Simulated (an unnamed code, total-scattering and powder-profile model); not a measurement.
# Reading a pair distribution function

The sample is crystalline K3F. G(r) = 4πr[ρ(r) − ρ₀] is calculated in real space: each pair gives a Gaussian of variance (Ui + Uj)(1 − δ₂/r² + Qbroad²r²) and weight bi bj/⟨b⟩², damped by exp(−(Qdamp r)²/2) and cut at Qmax. Settings: neutron weights, Uiso K 0.0095, F 0.0128 Å², Qmax 40 Å⁻¹, Qdamp 0.02 Å⁻¹, Qbroad 0.01 Å⁻¹, δ₂ 2.5 Å², r up to 12.0 Å.

r in Å, G in Å⁻²: 0.90 -0.2, 1.00 -0.3, 1.10 -0.3, 1.20 -0.3, 1.30 -0.3, 1.40 -0.4, 1.50 -0.4, 1.60 -0.4, 1.70 -0.4, 1.80 -0.5, 1.90 -0.5, 2.00 -0.5, 2.10 -0.5, 2.20 -0.6, 2.30 -0.6, 2.40 -0.5, 2.50 0.0, 2.60 1.7, 2.70 3.4, 2.80 3.0, 2.90 1.0, 3.00 -0.4, 3.10 -0.7, 3.20 -0.8, 3.30 -0.5, 3.40 0.1, 3.50 0.9, 3.60 1.3, 3.70 1.1, 3.80 0.2, 3.90 -0.6, 4.00 -0.9, 4.10 -1.0, 4.20 -1.1, 4.30 -1.1, 4.40 -1.1, 4.50 -1.0, 4.60 -0.7, 4.70 0.0, 4.80 0.4, 4.90 0.3, 5.00 0.3, 5.10 0.2, 5.20 -0.4, 5.30 -1.0, 5.40 -1.1, 5.50 -0.7, 5.60 0.2, 5.70 1.3, 5.80 2.1, 5.90 2.0, 6.00 0.9, 6.10 -0.4, 6.20 -1.2, 6.30 -1.5, 6.40 -1.4, 6.50 -0.8, 6.60 0.4, 6.70 1.7, 6.80 2.2, 6.90 1.4, 7.00 0.4, 7.10 -0.3, 7.20 -0.7, 7.30 -0.9, 7.40 -1.0, 7.50 -1.1, 7.60 -1.0, 7.70 -0.4, 7.80 0.5, 7.90 0.8, 8.00 0.3, 8.10 -0.4, 8.20 -0.8, 8.30 -0.6, 8.40 -0.1, 8.50 0.1, 8.60 -0.5, 8.70 -1.4, 8.80 -1.9, 8.90 -1.8, 9.00 -1.3, 9.10 -0.4, 9.20 1.1, 9.30 2.4, 9.40 2.8, 9.50 2.1, 9.60 1.1, 9.70 0.2, 9.80 -0.6, 9.90 -1.3, 10.00 -1.6, 10.10 -1.8, 10.20 -1.7, 10.30 -1.6, 10.40 -1.1, 10.50 -0.4, 10.60 0.0, 10.70 0.1, 10.80 0.2, 10.90 0.7, 11.00 1.2, 11.10 1.4, 11.20 1.3, 11.30 0.9, 11.40 0.8, 11.50 1.1, 11.60 1.3, 11.70 1.3, 11.80 1.1

Q: Which pairs make the first peaks, at what distances and how many?

| maximum (Å) | G (Å⁻²) | heaviest pairs near it |
| --- | --- | --- |
| 2.73 | 3.6 | K–F 2.735 Å, 2 per K on average |
| 3.61 | 1.3 | K–K 3.507 to 3.677 Å, 4 per K on average; F–F 3.677 Å, 2 per F on average |

Weights bi bj/⟨b⟩² an atom pair: K–K 0.78, K–F 1.20, F–F 1.84.

Below the shortest distance G follows −4πρ₀r with ρ₀ = 0.0201 Å⁻³, a slope of -0.253 Å⁻³. The cut at Qmax adds ripples of period 2π/Qmax = 0.16 Å.

The structure:

Space group P6_3/mmc (no. 194), a = 11.1699 Å, c = 3.6773 Å.

| site | atom | x | y | z |
| --- | --- | --- | --- | --- |
| 6h | K | 0.2287 | 0.4574 | 1/4 |
| 2d | F | 1/3 | 2/3 | 3/4 |

The structure is made up (other elements in a known structure type) and was relaxed with DFT (r2SCAN) in that symmetry; it need not be stable.

Run time: 2.5 min on 4 threads of Intel Xeon Platinum 8581C at 2.10GHz (Emerald Rapids), shared host (unnamed code, cell relaxation, r2SCAN, K3F, 8 atoms, k-mesh 4×4×4, cutoff 500 eV).

[A formula made up here can match a known compound.]
